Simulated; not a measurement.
**The valence band of AuCu as photoemission sees it**

Aim: the valence spectrum of AuCu from He I to hard X-rays, and which orbitals make each feature.

Calculated with an electronic-structure code; DFT, r2SCAN, plane-wave PAW, default files, scalar-relativistic, in the first sound run; inputs show where later runs differ.

The database entry behind the starting cell is an old determination (1936), so it need not match the best structure at ambient conditions.

## Step 1: The structure

The structure is tetragonal, space group P4/mmm (No. 123). Conventional cell: a = 2.811 Å, b = 2.811 Å, c = 3.685 Å, α = 90.00°, β = 90.00°, γ = 90.00°. Nearest to Au lie 8 Cu at 2.71 Å and 4 Au at 2.81 Å. Nearest to Cu lie 8 Au at 2.71 Å and 4 Cu at 2.81 Å. Farther neighbours are not listed.

## Step 2: The base run

First the ground state, then the DOS by atom and shell, which the cross sections turn into spectra. The DOS is taken on a denser mesh than the density.

File input.yaml:

```yaml
crystal:
  lattice:
    - [2.8107494552, 0.0, 0.0]
    - [0.0, 2.8107494552, 0.0]
    - [0.0, 0.0, 3.685]
  atoms:
    - { symbol: Au, position: [0.0, 0.0, 0.0] }
    - { symbol: Cu, position: [0.5, 0.5, 0.5] }
kpoints:
  mp_grid: { grid: [14, 14, 10] }
  band_path:
    path:
      - [[0.0, 0.0, 0.0], [0.0, 0.5, 0.0], [0.5, 0.5, 0.0], [0.0, 0.0, 0.0], [0.0, 0.0, 0.5], [0.0, 0.5, 0.5], [0.5, 0.5, 0.5], [0.0, 0.0, 0.5]]
      - [[0.0, 0.5, 0.0], [0.0, 0.5, 0.5]]
      - [[0.5, 0.5, 0.0], [0.5, 0.5, 0.5]]
    npoints: 10
scf:
  occupations: { method: fermi_dirac, width: 0.05 }
  n_extra_bands: 8
hamiltonian:
  xc: r2scan
  pseudopotentials: { kind: paw }
output:
  forces: true
  stress: true
  dos:
    projected: true
    de: 0.05
    e_range: [-28, 12]
    nscf_kmesh: { grid: [24, 24, 18] }
  fatbands: true
```

The run is started by

```sh
$ dft run input.yaml --threads 2 --pin off --max-ram 4096MiB --backend cpu --events-out ev --progress --plain --runs-dir out
```

Numbers of over 12 decimals in the logs are rounded to 6 here.

Log:

```text
scf.n_extra_bands = 8 over 19 filled bands (N_el = 38.0): the run solves 27 bands
Engine: dft, aarch64-unknown-linux-gnu
Pseudopotentials: kind: paw
Pseudopotential: Au, paw, valence charge 19, recommended cutoff 500 eV (meta_gga), Au.paw
Pseudopotential: Cu, paw, valence charge 19, recommended cutoff 500 eV (meta_gga), Cu.paw
Functional definition: r2SCAN
  parameter k0 = 0.174
  parameter k1 = 0.065
  parameter a1 = 4.9479
  exchange = r2scan_x(k0 = k0, k1 = k1, a1 = a1)
  correlation = r2scan_c
Crystal: 2 atoms, lattice volume = 29.113 Å³
Basis set: ecut = 500 eV, 741 PW (Γ), exchange–correlation on 96×96×108 points (64 copies of the dense FFT grid, shifted against one another)
Bands: 27, of which v1, the nominal top of the filled ones, is band 19 counted from 1 (18 counted from 0)
Symmetry: 16 space group operations
Space group: P4/mmm (ITA 123), of the structure as read, at distance tolerance 3.1e-5 Å
k-points: 216 of 1960
Non-local potential: Au, projectors of the file, l = 0: 3, l = 1: 2, l = 2: 2, l = 3: 1
Non-local potential: Cu, projectors of the file, l = 0: 3, l = 1: 2, l = 2: 3, l = 3: 1
PAW form: soft (Blöchl's): semilocal exchange-correlation on the pseudo side does not see the compensation charge
PAW frozen core: Au, regenerated for the run's functional (the file was generated under x = pbe(κ = 0.804, μ = 0.219515), c = pbe(β = 0.066725))
PAW frozen core: Cu, regenerated for the run's functional (the file was generated under x = pbe(κ = 0.804, μ = 0.219515), c = pbe(β = 0.066725))
PAW one-centre angular grid: Au, 590 points (default); XC on 160 Gauss nodes
PAW one-centre angular grid: Cu, 590 points (default); XC on 160 Gauss nodes
Initial density: superposition of atomic densities (neutral atoms: chi_scale 0, normalization atom), corrected by the library's trained network
Initial wavefunctions: pseudopotential atomic-orbital guess
Functional: x = r2scan, c = r2scan; τ floored in thin density (d = 2e-4 eV/Å³)
SCF iter   1: F=—  HF=-19794.878767 eV  |F-HF|=—  |Δ(HF+E_count)|=         —  Δρ=3.05e-2  dr2=1.62e-1  dr2_τ=6.98e-3  ethr=1.77e-3  ⟨swp⟩=5.3  Hψ=23684  notcnv=0  defer=58
preconditioner: auto → Kerker (q_TF=auto, 2.852 Å⁻¹)  [metal: Δε(μ)=0.008 eV  Ē_g=16.052 eV  σ=0.050 eV  W_gap=0.04  n_scr=14 (ndim 8)  ℏωp=32.3 eV  f_vac=0.000  D(μ)=0.58/eV (n_scr^D=2)]
SCF iter   2: F=—  HF=-19794.866322 eV  |F-HF|=—  |Δ(HF+E_count)|=   1.24e-2  Δρ=1.40e-2  dr2=4.28e-2  dr2_τ=2.03e-3  ethr=4.27e-4  ⟨swp⟩=2.0  Hψ=10039  notcnv=0  defer=454
SCF iter   3: F=—  HF=-19794.855322 eV  |F-HF|=—  |Δ(HF+E_count)|=   1.10e-2  Δρ=9.65e-3  dr2=1.75e-2  dr2_τ=6.49e-4  ethr=1.13e-4  ⟨swp⟩=2.2  Hψ=9439  notcnv=0  defer=454
SCF iter   4: F=—  HF=-19794.853154 eV  |F-HF|=—  |Δ(HF+E_count)|=   2.17e-3  Δρ=3.53e-3  dr2=2.66e-3  dr2_τ=6.42e-5  ethr=4.60e-5  ⟨swp⟩=1.2  Hψ=7625  notcnv=0  defer=454
SCF iter   5: F=—  HF=-19794.852976 eV  |F-HF|=—  |Δ(HF+E_count)|=   1.78e-4  Δρ=9.16e-4  dr2=2.29e-4  dr2_τ=5.21e-6  ethr=6.99e-6  ⟨swp⟩=2.1  Hψ=6656  notcnv=0  defer=454
SCF iter   6: F=—  HF=-19794.853105 eV  |F-HF|=—  |Δ(HF+E_count)|=   1.29e-4  Δρ=2.71e-4  dr2=2.16e-5  dr2_τ=1.49e-6  ethr=6.03e-7  ⟨swp⟩=2.0  Hψ=7644  notcnv=0  defer=454
SCF iter   7: F=—  HF=-19794.853112 eV  |F-HF|=—  |Δ(HF+E_count)|=   7.48e-6  Δρ=1.18e-4  dr2=3.52e-6  dr2_τ=8.10e-8  ethr=5.68e-8  ⟨swp⟩=2.3  Hψ=7840  notcnv=0  defer=454
SCF iter   8: F=—  HF=-19794.853115 eV  |F-HF|=—  |Δ(HF+E_count)|=   3.07e-6  Δρ=2.49e-5  dr2=2.44e-7  dr2_τ=7.55e-9  ethr=9.26e-9  ⟨swp⟩=2.0  Hψ=7686  notcnv=0  defer=454
SCF iter   9: F=-19794.853115 eV  HF=-19794.853115 eV  |F-HF|=4.19e-9  |Δ(HF+E_count)|=   1.31e-7  Δρ=6.77e-6  dr2=1.91e-8  dr2_τ=6.03e-10  ethr=2.63e-10  ⟨swp⟩=8.4  Hψ=27213  notcnv=0
SCF 1 converged in 9 iterations: F = -19794.853115 eV  dr2 = 1.91e-8
  greatest PAW one-centre occupation: 1.003 electrons in one spin orbital (limit 2), on the Au atom at site 0 (counted from 0), in its partial waves of l = 0
NSCF: frozen V_eff on 93 k-points
NSCF: frozen V_eff on 910 k-points
SCF converged after 9 iterations
Free energy (F): -19794.853115 eV
Harris-Foulkes:  -19794.853115 eV  (|F-HF|=4.19e-9)
Internal energy: -19794.848246 eV  (E = F + TS)
E sigma→0 (E₀):  -19794.850680 eV
Entropy (-TS):   -0.004870 eV (-2.435 meV/atom)
Fermi energy:    18.867667 eV
--- Per-component energies (eV) ---
  E_band       = -603.121294
  E_kinetic    = 904.961753
  E_local      = -5914.681472  (includes V_loc(G=0)·N_el)
  E_nonlocal   = 476.385250
  E_hartree    = 2603.678690
  E_xc         = -301.553388
  E_vxc        = -430.789530  (∫ρ·V_xc dr)
  E_paw        = -11414.337865  (= ΣΔE_a)
  E_vpaw       = -876.127247  (= ΣTr[D̂ρ^β])
  E_aug_tail   = 0.000908  (compensation charges beyond the density's cutoff)
  E_vtau       = 29.771321  (kinetic-family band-sum trace: ∫τ·v_τ [+ j·A + Jᵃ·Aᵃ] dr)
  E_ewald      = -6148.824689
  E_core_change = -0.477432  (= ΣΔE_core)
  E_smearing   = -0.004870  (= −TS)
  E_closure    = 0.000000  (closes the sum)
  Σ components = -19794.853115   (vs F -19794.853115, Δ=0.00e0)
--- Forces (eV/Å), atoms counted from 1 ---
  atom   1  Au     0.00000000     0.00000000     0.00000000
  atom   2  Cu     0.00000000    -0.00000000    -0.00000000
  max |Σ_I F_I| component: 1.09e-28 eV/Å
--- Stress (GPa, compression-positive) ---
        0.609524      -0.000000      -0.000000
       -0.000000       0.609524      -0.000000
       -0.000000      -0.000000      -1.447216
  P = ⅓ Tr σ = -0.0761 GPa (-0.761 kbar)
--- Band table (eV; the first three rows and the last of 216) ---
  k-point 0: bands = [... 15 lower, 16.5464, 17.0192, 17.2608, 17.2608, 21.0536, 27.2641, 29.3294, 29.3294, ... 4 higher]
  k-point 1: bands = [... 15 lower, 16.5118, 16.9974, 17.1837, 17.1837, 20.2617, 28.2466, 29.5729, 29.5729, ... 4 higher]
  k-point 2: bands = [... 15 lower, 16.4065, 16.9374, 16.9811, 16.9811, 18.6851, 30.2732, 30.2732, 30.3901, ... 4 higher]
  k-point 215: bands = [... 15 lower, 16.5633, 17.0370, 17.0836, 24.5371, 24.5371, 24.6089, 25.2869, 25.9927, ... 4 higher]
```

Elapsed: 30 s, on 2 threads of Arm Neoverse V2, shared host; peak memory 0.68 GiB; 60 s of CPU time.

This step gave:

```yaml
free_energy: -19794.8531 eV
energy_at_zero_smearing: -19794.8507 eV
smearing_term_ts: 0.004870 eV
fermi_energy: 18.87 eV
symmetry_operations: 16
pressure: -0.07606 GPa
zero_of_energy: Fermi level
share_of_occupied_states_in_no_projected_shell: 0.0147 of the occupied states in the window
dos_at_the_fermi_level: 0.5665 states/eV/cell
```

The electronic bands at the labelled points (eV, zero at the Fermi level; # counts the bands kept):

```csv
point,#8,#9,#10,#11,#12,#13,#14
Γ,-2.31,-1.84,-1.59,-1.59,2.20,8.41,10.47
halfway,-2.69,-2.25,-2.22,-1.88,4.59,5.28,8.94
X,-3.11,-2.54,-2.31,-0.94,-0.21,9.78,9.86
halfway,-2.18,-1.92,-1.91,-0.37,0.08,9.59,10.75
M,-1.77,-1.50,-1.50,0.71,0.71,5.32,7.25
halfway,-2.49,-2.43,-2.15,-1.54,5.63,6.59,7.21
Γ,-2.31,-1.84,-1.59,-1.59,2.20,8.41,10.47
halfway,-2.54,-2.00,-2.00,-1.96,-0.98,11.92,11.92
Z,-2.99,-2.49,-2.44,-2.44,-2.11,14.81,15.14
halfway,-2.92,-1.91,-1.89,-1.85,-1.71,8.36,8.59
R,-1.87,-1.72,-1.69,-1.03,-1.00,2.73,4.64
halfway,-2.50,-2.08,-1.90,2.35,2.40,3.03,4.75
A,-2.29,-1.82,-1.77,5.68,5.68,5.75,6.43
halfway,-2.47,-2.44,-2.36,-0.59,0.13,9.13,9.55
Z,-2.99,-2.49,-2.44,-2.44,-2.11,14.81,15.14
jump to X,-3.11,-2.54,-2.31,-0.94,-0.21,9.78,9.86
halfway,-2.87,-2.03,-1.99,-0.92,-0.32,5.19,6.58
R,-1.87,-1.72,-1.69,-1.03,-1.00,2.73,4.64
jump to M,-1.77,-1.50,-1.50,0.71,0.71,5.32,7.25
halfway,-2.05,-1.82,-1.77,2.84,2.84,5.55,6.43
A,-2.29,-1.82,-1.77,5.68,5.68,5.75,6.43
```

Of the projections kept (Au s, Au d, Cu s, Cu d, not projected), the largest for each band there; the rest of the weight can lie on other orbitals:

| point | #8 | #9 | #10 | #11 | #12 | #13 | #14 |
| --- | --- | --- | --- | --- | --- | --- | --- |
| Γ | Cu d 0.83 | Cu d 0.82 | Cu d 0.75 | Cu d 0.75 | not projected 1.00 | Cu s 0.45 | not projected 1.00 |
| X | Cu d 0.99 | Cu d 1.00 | Cu d 1.00 | Cu d 0.61 | Au d 0.49 | not projected 0.99 | not projected 0.96 |
| M | Cu d 1.00 | Cu d 0.76 | Cu d 0.76 | not projected 1.00 | not projected 1.00 | Au s 0.88 | Cu s 0.92 |
| Γ | Cu d 0.83 | Cu d 0.82 | Cu d 0.75 | Cu d 0.75 | not projected 1.00 | Cu s 0.45 | not projected 1.00 |
| Z | Au d 1.00 | Cu d 0.89 | Cu d 1.00 | Cu d 1.00 | Cu d 1.00 | not projected 1.00 | not projected 1.00 |
| R | Cu d 0.94 | Cu d 0.82 | Cu d 0.72 | not projected 1.00 | not projected 1.00 | Au s 0.78 | Cu s 0.86 |

The DOS has structure finer than the step of the table below, so its rows give means over 1 eV, whole bins alone (the curve runs from -11.6 to 11.9 eV). Peaks (eV: height): total -4.3: 4.98, -2.9: 6.60, -2.4: 8.24, -1.9: 9.08; Cu 3d -2.9: 5.70, -2.4: 7.34, -1.9: 7.09; Au 5d -6.6: 2.35, -5.9: 3.34, -4.3: 3.80, -1.9: 1.85; Au 6s -7.0: 0.311, -5.9: 0.244, -4.2: 0.158, 0.1: 0.151; Cu 4s -6.6: 0.286, -6.2: 0.271, -1.0: 0.143, 4.8: 0.171.

* holds the states left over by the projection beside any projected weight of its own, shared among the starred shells. The DOS by E, zero at the Fermi level; means over each step; values in states/eV/cell:

```csv
E (eV),total,Cu 3d,Au 5d,Au 6s,Cu 4s,Au 6p*,Cu 4p*
-11,0,0,0,0,0,0,0
-10,0.0448,7.7e-5,3.7e-4,0.0247,0.0194,1.5e-4,8.2e-5
-9,0.180,0.00102,0.00665,0.101,0.0704,0.00111,4.6e-4
-8,0.360,0.00790,0.0570,0.190,0.101,0.00249,0.00120
-7,1.76,0.116,1.18,0.245,0.209,0.00646,0.00403
-6,3.02,0.318,2.43,0.119,0.125,0.0151,0.0126
-5,2.91,0.428,2.29,0.112,0.0411,0.0206,0.0186
-4,2.79,0.583,2.01,0.109,0.0608,0.0185,0.0161
-3,3.88,3.07,0.581,0.0446,0.107,0.0418,0.0384
-2,6.12,4.95,1.03,0.0483,0.0557,0.0175,0.0164
-1,0.667,0.292,0.107,0.0929,0.111,0.0325,0.0319
0,0.536,0.0934,0.0873,0.128,0.0988,0.0643,0.0639
1,0.524,0.0492,0.0602,0.123,0.100,0.0960,0.0958
2,0.459,0.0256,0.0335,0.0874,0.0896,0.112,0.112
3,0.430,0.0170,0.0223,0.0900,0.0714,0.115,0.115
4,0.521,0.0159,0.0232,0.119,0.115,0.124,0.124
5,0.545,0.00881,0.0199,0.0766,0.147,0.147,0.147
6,0.639,0.00664,0.0152,0.0884,0.146,0.192,0.192
7,0.610,0.00407,0.00982,0.0570,0.106,0.217,0.217
8,0.658,0.00269,0.00734,0.0451,0.0726,0.265,0.265
9,0.735,0.00199,0.00518,0.0353,0.0464,0.323,0.323
10,0.845,0.00155,0.00362,0.0191,0.0274,0.397,0.397
11,0.856,1.0e-3,0.00252,0.00982,0.0137,0.414,0.414
```

Sums over each group's atoms; a table of it gives point samples, which can step over narrow peaks. Table of DOS of the group by E, zero at the Fermi level; values in states/eV:

| E (eV) | Cu2: Cu 3d | Au1: Au 5d | Au1: Au 6s | Cu2: Cu 4s |
| --- | --- | --- | --- | --- |
| -11 | 0 | 0 | 0 | 0 |
| -10 | 5.2e-5 | 2.3e-4 | 0.0209 | 0.0167 |
| -9 | 8.7e-4 | 0.00544 | 0.0997 | 0.0708 |
| -8 | 0.00683 | 0.0518 | 0.194 | 0.101 |
| -7 | 0.122 | 1.14 | 0.290 | 0.216 |
| -6 | 0.392 | 2.98 | 0.152 | 0.120 |
| -5 | 0.390 | 2.27 | 0.120 | 0.0470 |
| -4 | 0.515 | 2.01 | 0.112 | 0.0589 |
| -3 | 4.01 | 0.563 | 0.0438 | 0.129 |
| -2 | 6.10 | 1.55 | 0.0494 | 0.0449 |
| -1 | 0.286 | 0.102 | 0.0960 | 0.129 |
| 0 | 0.0899 | 0.101 | 0.141 | 0.0982 |
| 1 | 0.0487 | 0.0593 | 0.123 | 0.101 |
| 2 | 0.0252 | 0.0331 | 0.0872 | 0.0901 |
| 3 | 0.0175 | 0.0225 | 0.0949 | 0.0691 |
| 4 | 0.0167 | 0.0248 | 0.126 | 0.125 |
| 5 | 0.00857 | 0.0214 | 0.0728 | 0.160 |
| 6 | 0.00670 | 0.0154 | 0.0943 | 0.149 |
| 7 | 0.00387 | 0.00923 | 0.0512 | 0.0981 |
| 8 | 0.00266 | 0.00728 | 0.0444 | 0.0712 |
| 9 | 0.00201 | 0.00528 | 0.0373 | 0.0482 |
| 10 | 0.00160 | 0.00362 | 0.0191 | 0.0278 |
| 11 | 0.00101 | 0.00250 | 0.00961 | 0.0134 |

This run's widths, added to any smearing of the DOS itself: Gaussian 0.45 eV, Lorentzian 0.1 eV plus 0.05 an eV of depth. Intensity against binding energy, zero at the Fermi level; values in % of the maximum within 13 eV:

```
binding energy (eV)  21.2 eV  60 eV  1486.7 eV  8047.8 eV
               -1.0     1.03  0.828       1.04      0.847
               -0.5     1.47   1.20       1.50       1.25
                0.0     4.21   3.23       4.50       4.61
                0.5     7.28   6.08       7.90       7.42
                1.0     12.1   11.1       13.0       10.1
                1.5     39.4   38.5       40.9       25.1
                2.0     95.2   97.7       98.8       53.1
                2.5     75.9   84.7       80.3       36.0
                3.0     58.8   61.0       61.4       33.0
                3.5     49.9   36.1       49.0       43.4
                4.0     81.7   48.3       77.6       80.8
                4.5     97.9   55.9       92.4       98.2
                5.0     90.5   50.5       85.2       92.0
                5.5     91.2   50.2       85.8       93.4
                6.0     92.1   50.1       86.8       95.7
                6.5     72.5   38.9       68.8       77.4
                7.0     44.5   23.9       42.9       49.7
                7.5     17.6   9.55       17.6       21.8
                8.0     7.58   4.13       8.02       10.9
                8.5     4.17   2.29       4.66       6.75
                9.0     2.59   1.44       2.99       4.48
                9.5     1.76  0.997       2.04       3.02
               10.0     1.28  0.737       1.40       1.91
               10.5    0.982  0.573       1.01       1.22
               11.0    0.790  0.466      0.789      0.908
               11.5        -  0.389      0.647      0.726
```

Maxima picked by a test of local sharpness, so broad peaks and shoulders can be missing; peaks within 0.45 eV of a curve's cut are left out. Valence peaks, by row:

| photon energy (eV) | binding energy (eV) | height (% of the maximum within 13 eV) | main shell | its share (%) |
| --- | --- | --- | --- | --- |
| 21.2 | 5.85 | 94.14 | Au 5d | 95.87 |
| 21.2 | 4.35 | 100 | Au 5d | 93 |
| 21.2 | 2.05 | 96.22 | Cu 3d | 53.58 |
| 60 | 5.8 | 51.43 | Au 5d | 89.07 |
| 60 | 4.35 | 57.45 | Au 5d | 82.31 |
| 60 | 2.1 | 100 | Cu 3d | 77.94 |
| 1487 | 5.85 | 88.62 | Au 5d | 94.23 |
| 1487 | 4.35 | 94.49 | Au 5d | 91.07 |
| 1487 | 2.05 | 100 | Cu 3d | 58.31 |
| 8048 | 5.85 | 97.28 | Au 5d | 96.65 |
| 8048 | 4.35 | 100 | Au 5d | 96.89 |
| 8048 | 2 | 53.5 | Au 5d | 87.93 |

Shapes are the site's partial DOS without matrix elements, which overweights lines from ligand s bands. Table of intensity by emission energy less the core level's binding energy, zero at the Fermi level; read off at these points; values in % of the unpolarised maximum:

```
emission energy less the core level's binding energy (eV)  Au L-beta5  Cu L-alpha
                                                   -11.50        20.4       0.403
                                                   -11.00        23.4       0.461
                                                   -10.50        27.1       0.534
                                                   -10.00        31.5       0.629
                                                    -9.50        37.0       0.759
                                                    -9.00        43.5       0.945
                                                    -8.50        51.1        1.23
                                                    -8.00        59.9        1.73
                                                    -7.50        69.3        2.67
                                                    -7.00        78.8        4.27
                                                    -6.50        87.5        6.30
                                                    -6.00        94.3        8.78
                                                    -5.50        98.6        10.9
                                                    -5.08       100.0        12.8
                                                    -5.00       100.0        13.3
                                                    -4.50        98.4        17.3
                                                    -4.00        94.2        22.1
                                                    -3.50        88.1        36.0
                                                    -3.00        80.8        68.5
                                                    -2.50        73.0        95.3
                                                    -2.28        69.5        99.8
                                                    -2.00        65.1        93.6
                                                    -1.50        57.3        51.8
                                                    -1.00        49.8        21.6
                                                    -0.50        42.9        11.1
                                                     0.00        36.8        6.19
                                                     0.50        31.5        3.61
                                                     1.00        27.1        2.45
```

Window up to 11.9 eV. Shell moments, by row:

```csv
element,shell,occupied states an atom,centre of occupied part (eV),rms width of occupied part (eV),centre up to the window's top (eV),rms width up to the window's top (eV)
Au,6s,1.141,-5.625,2.648,-1.539,5.516
Au,6p*,0.1839,-2.931,2.106,7.13,4.092
Au,5d,9.73,-4.806,1.531,-4.611,1.983
Cu,4s,0.9493,-5.108,2.777,-0.02903,5.683
Cu,4p*,0.1673,-2.735,2,7.202,3.995
Cu,3d,9.814,-2.714,1.127,-2.626,1.332
```

Shapes are the site's partial DOS without matrix elements, which overweights lines from ligand s bands. Emission peaks, by row:

```
      line  energy (eV)  height (%)
Au L-beta5        -5.05         100
Cu L-alpha        -2.25         100
```

Recipe: projected DOS times atomic cross section and asymmetry factor (unpolarised light, 60° from the beam), occupied states only, Fermi edge at 77 K, a Lorentzian width of 0.1 eV growing by 0.05 eV per eV of binding energy, and a resolution of 0.45 eV. Curves are cut 10 eV under the photon energy, above any shell that the free atom's threshold puts out of reach, or at the lower edge of the window: 11.2 eV at 21.2 eV, 11.6 eV at 60 eV, 11.6 eV at 1486.7 eV and 11.6 eV at 8047.8 eV. A star in tables and legends marks shells that hold the states left over by the projection (1.5 % of the filled ones), a stand-in for orbitals that the files don't project on. Matrix elements of the solid and inelastic losses aren't modelled, nor non-dipole terms, which matter above 3 keV.

How the area divides among the shells (%):

```
shell  21.2 eV  60 eV  1486.7 eV  8047.8 eV
Au 6s      0.3    0.1        1.0        4.2
Au 5d     78.7   56.2       74.1       91.5
Cu 4s      0.1    0.1        0.9        1.8
Cu 3d     20.8   43.6       23.9        2.3
```

Cross sections used, in Mb an electron:

```
shell  21.2 eV  60 eV  1486.7 eV  8047.8 eV
Au 6s    0.081  0.010     2.8e-4     1.5e-5
Au 5d      3.0    1.3     0.0024     3.9e-5
Cu 4s    0.027  0.028     2.8e-4     7.6e-6
Cu 3d     0.80    1.0     8.0e-4     1.0e-6
```

At the Fermi level the DOS is 0.57 states/eV a cell, and on the broadened curves Au 6s holds 26 % of the total there.

[end of part 1 of 3]

[Logs are printed without paths, hosts, clocks, repeated set-up lines and the standing remarks that a program may print on its own settings, such as how far it seeks lower states.]

[Hosts, paths, dates, database ids (printed as entryN), source tags and the programs' standing remarks are cut or masked in the printed files.]

[Maps of the electrostatic potential energy from the program leave out the sawtooth potential of an applied field or a dipole correction, so their vacuum need not be flat; work functions include it.]

[Peak lists hold at most the 14 tallest peaks of each spectrum; further lines can be left out.]
